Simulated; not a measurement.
# Tc of Rh-Ir-Ir-Ir-Rh stack of (111) layers from its phonons

Aim: the phonon-mediated transition temperature of Rh-Ir-Ir-Ir-Rh stack of (111) layers at ambient pressure, over a range of μ*. The cell shown first is a relaxed one, from steps not shown here.

Method: DFT LDA, scalar-relativistic, plane waves, PAW; PAW set soft_1.

### Step 1. The cell after earlier relaxation steps

The cell holds 5 atoms: 2 Rh and 3 Ir. Its edges and angles: a = 2.662 Å, b = 2.662 Å, c = 41.536 Å, α = 90.0°, β = 90.0°, γ = 120.0°. Vacuum lies along c.

### Step 2. Electron–phonon run: q 3×3×1, k 9×9×1, scattering 18×18×1

The run that gives the couplings also evaluates McMillan's and Allen and Dynes's formulas and, where asked, the Eliashberg equations, over a range of μ*.

input.yaml reads:

```yaml
crystal:
  lattice:
    - [2.6624942257, 2.8306e-06, 0.0]
    - [-1.3312495642, 2.3057862216, 0.0]
    - [0.0, 0.0, 41.5362004182]
  atoms:
    - { symbol: Rh, position: [0.0, 0.0, 0.1345044386] }
    - { symbol: Ir, position: [0.3333333333, 0.6666666667, 0.186111608] }
    - { symbol: Ir, position: [0.6666666667, 0.3333333333, 0.2391660744] }
    - { symbol: Ir, position: [0.0, 0.0, 0.2922205408] }
    - { symbol: Rh, position: [0.3333333333, 0.6666666667, 0.3438277102] }
  periodic: [true, true, false]
kpoints:
  mp_grid: { grid: [9, 9, 1] }
hamiltonian:
  xc: lda
  pseudopotentials: { kind: paw, paw: { folder: soft_1 }, xc_functional: pbe }
scf:
  occupations: { method: methfessel_paxton, width: 0.2 }
output:
  eigenvalues: true
phonons:
  method: dfpt
  qmesh: [3, 3, 1]
  temperatures: { t_max: 1000, t_step: 50 }
  qpath:
    path:
      - [0.0, 0.0, 0.0]
      - [0.5, 0.0, 0.0]
      - [0.33333333, 0.33333333, 0.0]
      - [0.0, 0.0, 0.0]
    npoints: 10
  electrical_resistivity:
    mesh: [18, 18, 1]
    temperatures: [20.0, 50.0, 77.0, 100.0, 150.0, 200.0, 300.0, 400.0, 600.0, 800.0]
  superconductivity: { mesh: [18, 18, 1] }
```

Started as:

```
$ dft run input.yaml --threads 4 --pin off --max-ram 12288MiB --backend cpu --events-out ev --progress --plain --runs-dir out
```

Numbers of over 12 decimals in the logs are rounded to 6 here.

Output:

```text
Warning: crystal.symmetry: narrowed to the stabiliser of the run's FFT grids — unitary ops 12 → 6. A phonons.method: dfpt run fills in the rows of the dynamical matrix that it does not solve by its symmetry operations, which is exact only for operations that map its FFT grids onto themselves: filled in by any other, the frequencies could depend on the order in which like atoms are typed, or, by more than the grids' own error, on where the crystal sits among the grids' points. Excluded: 6 operations. The run can therefore solve more perturbations, solve them on more k-points, or both, and cost more. [rest of the remark cut]
Engine: dft, aarch64-unknown-linux-gnu
Pseudopotentials: kind: paw
Pseudopotential: Rh, paw, valence charge 17, recommended cutoff 420 eV (normal), soft_1/Rh.paw
Pseudopotential: Ir, paw, valence charge 17, recommended cutoff 420 eV (normal), soft_1/Ir.paw
Functional definition: SPW92
  exchange = slater_x
  correlation = pw_c
Crystal: 5 atoms, lattice volume = 254.997 Å³
Basis set: ecut = 420 eV, 5089 PW (Γ), exchange–correlation on 36×36×576 points (8 copies of the dense FFT grid, shifted against one another)
Bands: 51, of which v1, the nominal top of the filled ones, is band 43 counted from 1 (42 counted from 0)
Symmetry: 12 space group operations
k-points: 12 of 81 (irreducible under 6 space group operations, time reversal used)
Non-local potential: Rh, projectors of the file, l = 0: 3, l = 1: 2, l = 2: 2, l = 3: 1
Non-local potential: Ir, projectors of the file, l = 0: 3, l = 1: 2, l = 2: 2, l = 3: 1
PAW form: soft (Blöchl's): semilocal exchange-correlation on the pseudo side does not see the compensation charge
PAW frozen core: Rh, regenerated for the run's functional, and the local potential with it (the file was generated under x = pbe(κ = 0.804, μ = 0.219515), c = pbe(β = 0.066725))
PAW frozen core: Ir, regenerated for the run's functional, and the local potential with it (the file was generated under x = pbe(κ = 0.804, μ = 0.219515), c = pbe(β = 0.066725))
PAW one-centre angular grid: Rh, 590 points (default); XC on 64 Gauss nodes
PAW one-centre angular grid: Ir, 590 points (default); XC on 64 Gauss nodes
Initial density: superposition of atomic densities (neutral atoms: chi_scale 0, normalization atom)
Initial wavefunctions: pseudopotential atomic-orbital guess
Functional: x = slater, c = lda
SCF iter   1: F=—  HF=-47551.462111 eV  |F-HF|=—  |Δ(HF+E_count)|=         —  Δρ=6.74e-2  dr2=5.48e1  ethr=3.10e-3  ⟨swp⟩=17.0  Hψ=10871  notcnv=0  defer=28
automatic band count: the SCF goes on with 59 bands, as 51 were too few: they end inside the smearing window of the response
preconditioner: auto → LDOS  [metal: Δε(μ)=0.059 eV  Ē_g=10.188 eV  σ=0.200 eV  W_gap=0.24  n_scr=30 (ndim 8)  ℏωp=15.6 eV  f_vac=0.696  D(μ)=5.69/eV (n_scr^D=26)  β→1.0]
SCF iter   2: F=—  HF=-47551.229400 eV  |F-HF|=—  |Δ(HF+E_count)|=   2.33e-1  S|Δr|=    0.00e0  Δρ=5.93e-2  dr2=1.41e1  ethr=3.10e-3  ⟨swp⟩=4.1  Hψ=2087  notcnv=0  defer=70
SCF iter   3: F=—  HF=-47549.040941 eV  |F-HF|=—  |Δ(HF+E_count)|=    2.19e0  S|Δr|=    0.00e0  Δρ=9.13e-3  dr2=2.72e-1  ethr=3.10e-3  ⟨swp⟩=3.1  Hψ=1644  notcnv=0  defer=86
SCF iter   4: F=—  HF=-47549.041605 eV  |F-HF|=—  |Δ(HF+E_count)|=   6.64e-4  S|Δr|=    0.00e0  Δρ=3.46e-3  dr2=1.06e-1  ethr=3.20e-4  ⟨swp⟩=3.0  Hψ=1477  notcnv=0  defer=86
SCF iter   5: F=—  HF=-47549.032998 eV  |F-HF|=—  |Δ(HF+E_count)|=   8.61e-3  S|Δr|=    0.00e0  Δρ=1.09e-3  dr2=4.90e-3  ethr=1.25e-4  ⟨swp⟩=2.8  Hψ=1117  notcnv=0  defer=77
SCF iter   6: F=—  HF=-47549.032953 eV  |F-HF|=—  |Δ(HF+E_count)|=   4.57e-5  S|Δr|=    0.00e0  Δρ=4.89e-4  dr2=1.31e-3  ethr=5.76e-6  ⟨swp⟩=4.0  Hψ=1597  notcnv=0  defer=77
SCF iter   7: F=—  HF=-47549.033041 eV  |F-HF|=—  |Δ(HF+E_count)|=   8.79e-5  S|Δr|=    0.00e0  Δρ=1.05e-4  dr2=1.16e-4  ethr=1.54e-6  ⟨swp⟩=2.2  Hψ=992  notcnv=0  defer=77
[...]
Hall coefficient in a weak field at 400 K (along the normal): 3.303e-10 m³/C (as a tensor it moves by 12.4 % between the two finest meshes); by each state's relaxation time: 2.422e-10 m³/C; by a constant relaxation time: 2.352e-10 m³/C
  sheet resistance at 600 K: 117.5 Ω
  mean free path at 600 K (of a tensor half of its trace): 3.60 nm by what each carries, 2.66 by the Fermi surface alone
  Hall coefficient in a weak field at 600 K (along the normal): 3.557e-10 m³/C (as a tensor it moves by 11.9 % between the two finest meshes); by each state's relaxation time: 2.606e-10 m³/C; by a constant relaxation time: 2.449e-10 m³/C
  sheet resistance at 800 K: 153.8 Ω
  mean free path at 800 K (of a tensor half of its trace): 2.74 nm by what each carries, 2.03 by the Fermi surface alone
  Hall coefficient in a weak field at 800 K (along the normal): 3.662e-10 m³/C (as a tensor it moves by 11.7 % between the two finest meshes); by each state's relaxation time: 2.684e-10 m³/C; by a constant relaxation time: 2.504e-10 m³/C
  the resistivity times a path that all electrons share, by the Fermi surface of the deck's mesh alone (half of the trace): 1.299e-15 Ω·m²
  not converged in the mesh (λ; λ_tr; the resistivity at 20 K by 17.22 %; the resistivity at 50 K by 10.16 %; the resistivity at 77 K by 7.76 %; the resistivity at 100 K by 6.92 %; the resistivity at 150 K by 5.21 %; the resistivity at 200 K by 2.99 %; the resistivity at 400 K by 3.56 %; the resistivity at 600 K by 6.18 %; the resistivity at 800 K by 7.47 %): between neighbouring meshes, the two finest first, λ moves [...]
  vibrations of 9 cells: unjudged by the run; compare a larger repeat
  the changes of the potential over all sites missed a rigid shift's by 0.29 % (the site terms' by 0.01 %)
  at the force constants' own smearing the fine mesh and the k-points of their solves give squared frequencies that differ by 39.3 % of the larger at the most, at (0.3333, 0.3333, 0)
--- Superconductivity: potentials and phonons of a 3×3×1 supercell ---
           mesh         λ    ħω_log (meV)  μ* declared at (meV)
        18×18×1    0.4358          18.568               19.482
          9×9×1    0.3949          18.948               19.789
  λ by the species' shares of the modes' patterns: Rh 0.1772, Ir 0.2586
  with the Fermi level up to 27.4 meV (the hardest mode) off, states and modes as they are: density of states 2.8208 to 5.0383 /eV of one spin and cell, λ 0.3326 to 0.4548
  transition temperature on the deck's mesh (K), isotropic and anisotropic, restricted to the Fermi surface (FSR) and over the full bandwidth (FBW), and the last with the density of states resolved in a narrower window:
        μ*   McMillan   Allen–Dynes      iso. FSR      iso. FBW    aniso. FSR    aniso. FBW  narrow window
      0.08      2.059         2.095         1.993         1.937         2.583         2.692          2.647
      0.10      1.425         1.448         1.344         1.313         1.869         1.959          1.931
      0.12      0.924         0.938         0.849         0.824         1.298         1.356          1.345
      0.13      0.722         0.732         0.655         0.630         1.062         1.104          1.101
      0.14      0.550         0.557         0.493         0.468         0.858         0.884          0.887
      0.16      0.292         0.296         0.257         0.231         0.535         0.534          0.547
      0.20      0.049         0.049    none_found    none_found         0.168         0.145          0.160
  none_found: no transition down to 0.1 K
  isotope coefficients −∂ln Tc/∂ln M under μ* = 0.13, the force constants as they are, of the isotropic transitions restricted to the Fermi surface and over the full bandwidth: Rh 0.118 and 0.109, Ir 0.153 and 0.143
  gaps at the Fermi level over the full bandwidth under μ* = 0.1, 0.490 K: 0.173 to 0.509 meV
  gaps at the Fermi level over the full bandwidth under μ* = 0.13, 0.276 K: 0.086 to 0.299 meV
  gaps at the Fermi level over the full bandwidth under μ* = 0.16, 0.134 K: 0.035 to 0.152 meV
  not converged in the mesh (λ, the transition temperature): between neighbouring meshes, the two finest first, λ moves by 9.39 % and the anisotropic transition temperature over the full bandwidth at μ* = 0.13 by 47.64 %; converged means that the two finest part by at most 2.00 % and 5.00 %
  vibrations of 9 cells: unjudged by the run; compare a larger repeat
  the changes of the potential over all sites missed a rigid shift's by 0.29 % (the site terms' by 0.01 %)
  at the force constants' own smearing the fine mesh and the k-points of their solves give squared frequencies that differ by 39.3 % of the larger at the most, at (0.3333, 0.3333, 0)
[key lines of the parts left out:]
SCF converged after 14 iterations
Free energy (F): -47549.033386 eV
Fermi energy:    -5.515736 eV
```

It took 19 min on 4 threads of Arm Neoverse V2, shared host; peak memory 4 GiB; 74 min of CPU time.

The column dr2 measures how far the density is from self-consistency, as an energy; F and HF (Harris–Foulkes) agree once it is small.

Numbers from this step:

```
metallic on mesh                                                               : yes
gap on the k-mesh                                                              : 0 eV
zero point energy                                                              : 0.1420 eV/cell
share of imaginary modes in the plain interpolation between solved wavevectors : 0
highest frequency, solved or plainly interpolated                              : 227.7 cm⁻¹
cell height                                                                    : 41.54 Å
sheet resistance 300K                                                          : 61.72 Ω/square, mean in the plane
resistivity at 300 K                                                           : 25.64 μΩ cm, mean of the axes, of the whole cell with its vacuum
coupling constant λ                                                            : 0.4358
density of states at the Fermi level                                           : 4.524 states/eV a spin and cell
log mean phonon energy ħω_log                                                  : 18.57 meV
transport coupling constant λ_tr                                               : 0.5889, 0.5889, 0 (xx, yy, zz)
Drude plasma energy                                                            : 4.514, 4.514, 0 eV (xx, yy, zz), of the whole cell with its vacuum
second-moment phonon energy ħω₂                                                : 19.48 meV
```

An empty cell: under 1 mK by a formula, or no transition down to the floor of the Eliashberg search. Transition temperatures:

```csv
μ*,McMillan Tc (K),Allen–Dynes Tc (K),isotropic Fermi-surface Tc (K),isotropic full bandwidth Tc (K),anisotropic Fermi-surface Tc (K),anisotropic full bandwidth Tc (K),anisotropic narrow window Tc (K)
0.08,2.06,2.09,1.99,1.94,2.58,2.69,2.65
0.1,1.43,1.45,1.34,1.31,1.87,1.96,1.93
0.12,0.924,0.938,0.849,0.824,1.3,1.36,1.35
0.13,0.722,0.732,0.655,0.63,1.06,1.1,1.1
0.14,0.55,0.557,0.493,0.468,0.858,0.884,0.887
0.16,0.292,0.296,0.257,0.231,0.535,0.534,0.547
0.2,0.0485,0.0491,-,-,0.168,0.145,0.16
```

The Eliashberg function α²F has structure finer than the step of the table below, so its rows give means over 0.5 meV, whole bins alone (the curve runs from 0.107 to 27.3 meV). Peaks (meV: height): α²F 15.53: 0.441, 17.67: 0.535, 18.74: 0.500, 19.81: 0.471, 21.52: 0.487, 23.24: 0.348, 24.52: 0.401; α²F tr 15.53: 0.626, 17.67: 0.652, 18.74: 0.786, 19.81: 0.674, 21.52: 0.549, 23.24: 0.515, 24.52: 0.610.

Eliashberg function α²F against phonon energy; means over each step:

```
phonon energy (meV)      α²F   α²F tr
                1.5   5.0e-5        0
                2.0   1.0e-4        0
                2.5   2.1e-4        0
                3.0   3.6e-4   1.0e-4
                3.5   6.0e-4   2.0e-4
                4.0   9.2e-4   2.4e-4
                4.5  0.00117   3.0e-4
                5.0  0.00156   3.7e-4
                5.5  0.00228   5.7e-4
                6.0  0.00285   7.9e-4
                6.5  0.00326   9.6e-4
                7.0  0.00384  0.00125
                7.5  0.00484  0.00178
                8.0  0.00572  0.00250
                8.5  0.00642  0.00340
                9.0  0.00742  0.00448
                9.5  0.00921  0.00658
               10.0   0.0113  0.00986
               10.5   0.0132   0.0137
               11.0   0.0164   0.0195
               11.5   0.0264   0.0296
               12.0   0.0354   0.0427
               12.5   0.0480   0.0639
               13.0   0.0800    0.114
               13.5    0.132    0.186
               14.0    0.127    0.184
               14.5    0.135    0.190
               15.0    0.187    0.270
               15.5    0.372    0.531
               16.0    0.297    0.353
               16.5    0.210    0.253
               17.0    0.263    0.321
               17.5    0.421    0.523
               18.0    0.462    0.593
               18.5    0.408    0.592
               19.0    0.476    0.719
               19.5    0.412    0.599
               20.0    0.427    0.593
               20.5    0.345    0.481
               21.0    0.307    0.420
               21.5    0.389    0.479
               22.0    0.224    0.329
               22.5    0.221    0.302
               23.0    0.267    0.357
               23.5    0.253    0.402
               24.0    0.340    0.514
               24.5    0.337    0.517
               25.0    0.175    0.262
               25.5    0.187    0.251
               26.0    0.256    0.301
               26.5    0.270    0.329
               27.0    0.112    0.161
```

The Eliashberg function α²F has structure finer than the step of the table below, so its rows give means over 0.5 meV, whole bins alone (the curve runs from 0.107 to 27.3 meV). Peaks (meV: height): α²F 15.53: 0.441, 17.67: 0.535, 18.74: 0.500, 19.81: 0.471, 21.52: 0.487, 23.24: 0.348, 24.52: 0.401; Rh 18.95: 0.235, 19.81: 0.227, 21.52: 0.226, 22.38: 0.160, 23.24: 0.191, 23.88: 0.246, 24.52: 0.208; Ir 15.53: 0.356, 17.67: 0.380, 18.74: 0.292, 19.81: 0.244, 21.52: 0.260, 23.24: 0.158, 24.52: 0.192.

Eliashberg function α²F against phonon energy; means over each step:

| phonon energy (meV) | α²F | Rh | Ir |
| --- | --- | --- | --- |
| 1.5 | 5.0e-5 | 0 | 1.4e-5 |
| 2.0 | 1.0e-4 | 0 | 9.3e-5 |
| 2.5 | 2.1e-4 | 7.9e-5 | 1.8e-4 |
| 3.0 | 3.6e-4 | 1.0e-4 | 2.6e-4 |
| 3.5 | 6.0e-4 | 1.6e-4 | 4.4e-4 |
| 4.0 | 9.2e-4 | 2.4e-4 | 6.4e-4 |
| 4.5 | 0.00117 | 3.1e-4 | 8.7e-4 |
| 5.0 | 0.00156 | 4.2e-4 | 0.00120 |
| 5.5 | 0.00228 | 6.2e-4 | 0.00168 |
| 6.0 | 0.00285 | 7.1e-4 | 0.00214 |
| 6.5 | 0.00326 | 8.2e-4 | 0.00245 |
| 7.0 | 0.00384 | 9.5e-4 | 0.00289 |
| 7.5 | 0.00484 | 0.00129 | 0.00355 |
| 8.0 | 0.00572 | 0.00158 | 0.00413 |
| 8.5 | 0.00642 | 0.00182 | 0.00463 |
| 9.0 | 0.00742 | 0.00207 | 0.00535 |
| 9.5 | 0.00921 | 0.00249 | 0.00675 |
| 10.0 | 0.0113 | 0.00297 | 0.00834 |
| 10.5 | 0.0132 | 0.00340 | 0.00980 |
| 11.0 | 0.0164 | 0.00433 | 0.0121 |
| 11.5 | 0.0264 | 0.00835 | 0.0180 |
| 12.0 | 0.0354 | 0.0113 | 0.0242 |
| 12.5 | 0.0480 | 0.0142 | 0.0338 |
| 13.0 | 0.0800 | 0.0198 | 0.0603 |
| 13.5 | 0.132 | 0.0285 | 0.103 |
| 14.0 | 0.127 | 0.0309 | 0.0964 |
| 14.5 | 0.135 | 0.0363 | 0.0991 |
| 15.0 | 0.187 | 0.0476 | 0.139 |
| 15.5 | 0.372 | 0.0761 | 0.296 |
| 16.0 | 0.297 | 0.0763 | 0.220 |
| 16.5 | 0.210 | 0.0837 | 0.127 |
| 17.0 | 0.263 | 0.109 | 0.154 |
| 17.5 | 0.421 | 0.143 | 0.277 |
| 18.0 | 0.462 | 0.159 | 0.303 |
| 18.5 | 0.408 | 0.177 | 0.231 |
| 19.0 | 0.476 | 0.225 | 0.251 |
| 19.5 | 0.412 | 0.201 | 0.211 |
| 20.0 | 0.427 | 0.212 | 0.215 |
| 20.5 | 0.345 | 0.174 | 0.171 |
| 21.0 | 0.307 | 0.141 | 0.166 |
| 21.5 | 0.389 | 0.180 | 0.208 |
| 22.0 | 0.224 | 0.113 | 0.111 |
| 22.5 | 0.221 | 0.126 | 0.0950 |
| 23.0 | 0.267 | 0.141 | 0.127 |
| 23.5 | 0.253 | 0.145 | 0.108 |
| 24.0 | 0.340 | 0.192 | 0.148 |
| 24.5 | 0.337 | 0.174 | 0.163 |
| 25.0 | 0.175 | 0.0765 | 0.0989 |
| 25.5 | 0.187 | 0.0764 | 0.111 |
| 26.0 | 0.256 | 0.129 | 0.127 |
| 26.5 | 0.270 | 0.132 | 0.138 |
| 27.0 | 0.112 | 0.0452 | 0.0670 |

Anisotropic full-bandwidth solution, weighted at the Fermi level. Gaps:

```csv
mu*,T (K),mean gap (meV),5 % (meV),95 % (meV),mean Z
0.1,0.49,0.267,0.202,0.392,1.39
0.1,0.979,0.252,0.191,0.369,1.39
0.1,1.47,0.2,0.153,0.293,1.39
0.1,1.76,0.134,0.103,0.196,1.39
0.13,0.276,0.146,0.106,0.224,1.39
0.13,0.552,0.137,0.0997,0.21,1.39
0.13,0.828,0.108,0.0796,0.166,1.39
0.13,0.994,0.0724,0.0536,0.111,1.39
0.16,0.134,0.0674,0.0465,0.11,1.39
0.16,0.267,0.0629,0.0437,0.102,1.39
0.16,0.401,0.0495,0.0347,0.0801,1.39
0.16,0.481,0.033,0.0233,0.0533,1.39
```

The dTc/da2F by phonon energy:

```
phonon energy (meV)  dTc/da2F (K/meV)
                  2                 -
                  3              3.85
                  4              3.28
                  5              2.86
                  6              2.54
                  7              2.29
                  8              2.08
                  9              1.90
                 10              1.75
                 11              1.63
                 12              1.52
                 13              1.42
                 14              1.33
                 15              1.26
                 16              1.19
                 17              1.12
                 18              1.06
                 19              1.02
                 20             0.969
                 21             0.925
                 22             0.885
                 23             0.848
                 24             0.813
                 25             0.781
                 26             0.751
                 27             0.723
```

Share of the Fermi-level states against lambda of a state:

```csv
lambda of a state,share of the Fermi-level states
0.322,0.233
0.346,0.248
0.370,0
0.394,0.0265
0.418,0.0324
0.442,0.0049
0.466,0.106
0.489,0.0474
0.513,0.0965
0.537,0.0286
0.561,9.0e-4
0.585,0.0577
0.609,0.0308
0.633,0.0251
0.657,0.0284
0.681,0
0.705,0.0011
0.729,0.0244
0.753,0.0084
0.777,0
0.801,0
0.825,0
0.849,1.0e-4
0.873,2.0e-4
```

### Step 3. Results

| Quantity | Value |
| --- | --- |
| meshes | q 3×3×1, k 9×9×1, scattering 18×18×1 |
| coupling constant λ | 0.436 |
| log mean phonon energy ħω_log | 18.6 meV |
| Allen–Dynes Tc at μ* = 0.1 | 1.45 K |
| Allen–Dynes Tc at μ* = 0.13 | 0.732 K |
| anisotropic Eliashberg Tc at μ* = 0.1 | 1.96 K |
| anisotropic Eliashberg Tc at μ* = 0.13 | 1.1 K |

In the last run (LDA, q 3×3×1, k 9×9×1, scattering 18×18×1), with λ = 0.44 and ħω_log = 18.6 meV, Tc at μ* = 0.13 is 0.72 K by McMillan's formula, 0.73 K by Allen and Dynes's and 1.1 K by the anisotropic Eliashberg equations. Raising μ* from 0.10 to 0.16 lowers the Allen–Dynes value from 1.4 to 0.30 K. The mean gap at a quarter of Tc gives 2Δ/k_B Tc = 3.08, against 3.53 in weak-coupling theory. The gap spreads from 0.11 to 0.22 meV over nine tenths of the Fermi surface. By the run's own test λ is not converged in the fine mesh: it moves by 9 % between the two finest. The run's transport test calls it not converged in the mesh. These meshes are coarse. No spin–orbit coupling, which matters for Ir. The structure is a hand-built model. μ* is a typed number, phonons are harmonic, and spin fluctuations are left out; at μ* = 0.13 McMillan's formula turns 1 % in λ into about 6.5 % in Tc.

[Logs are printed without paths, hosts, clocks, repeated set-up lines and the standing remarks that a program may print on its own settings, such as how far it seeks lower states.]

[Hosts, paths, dates, database ids (printed as entryN), source tags and the programs' standing remarks are cut or masked in the printed files.]
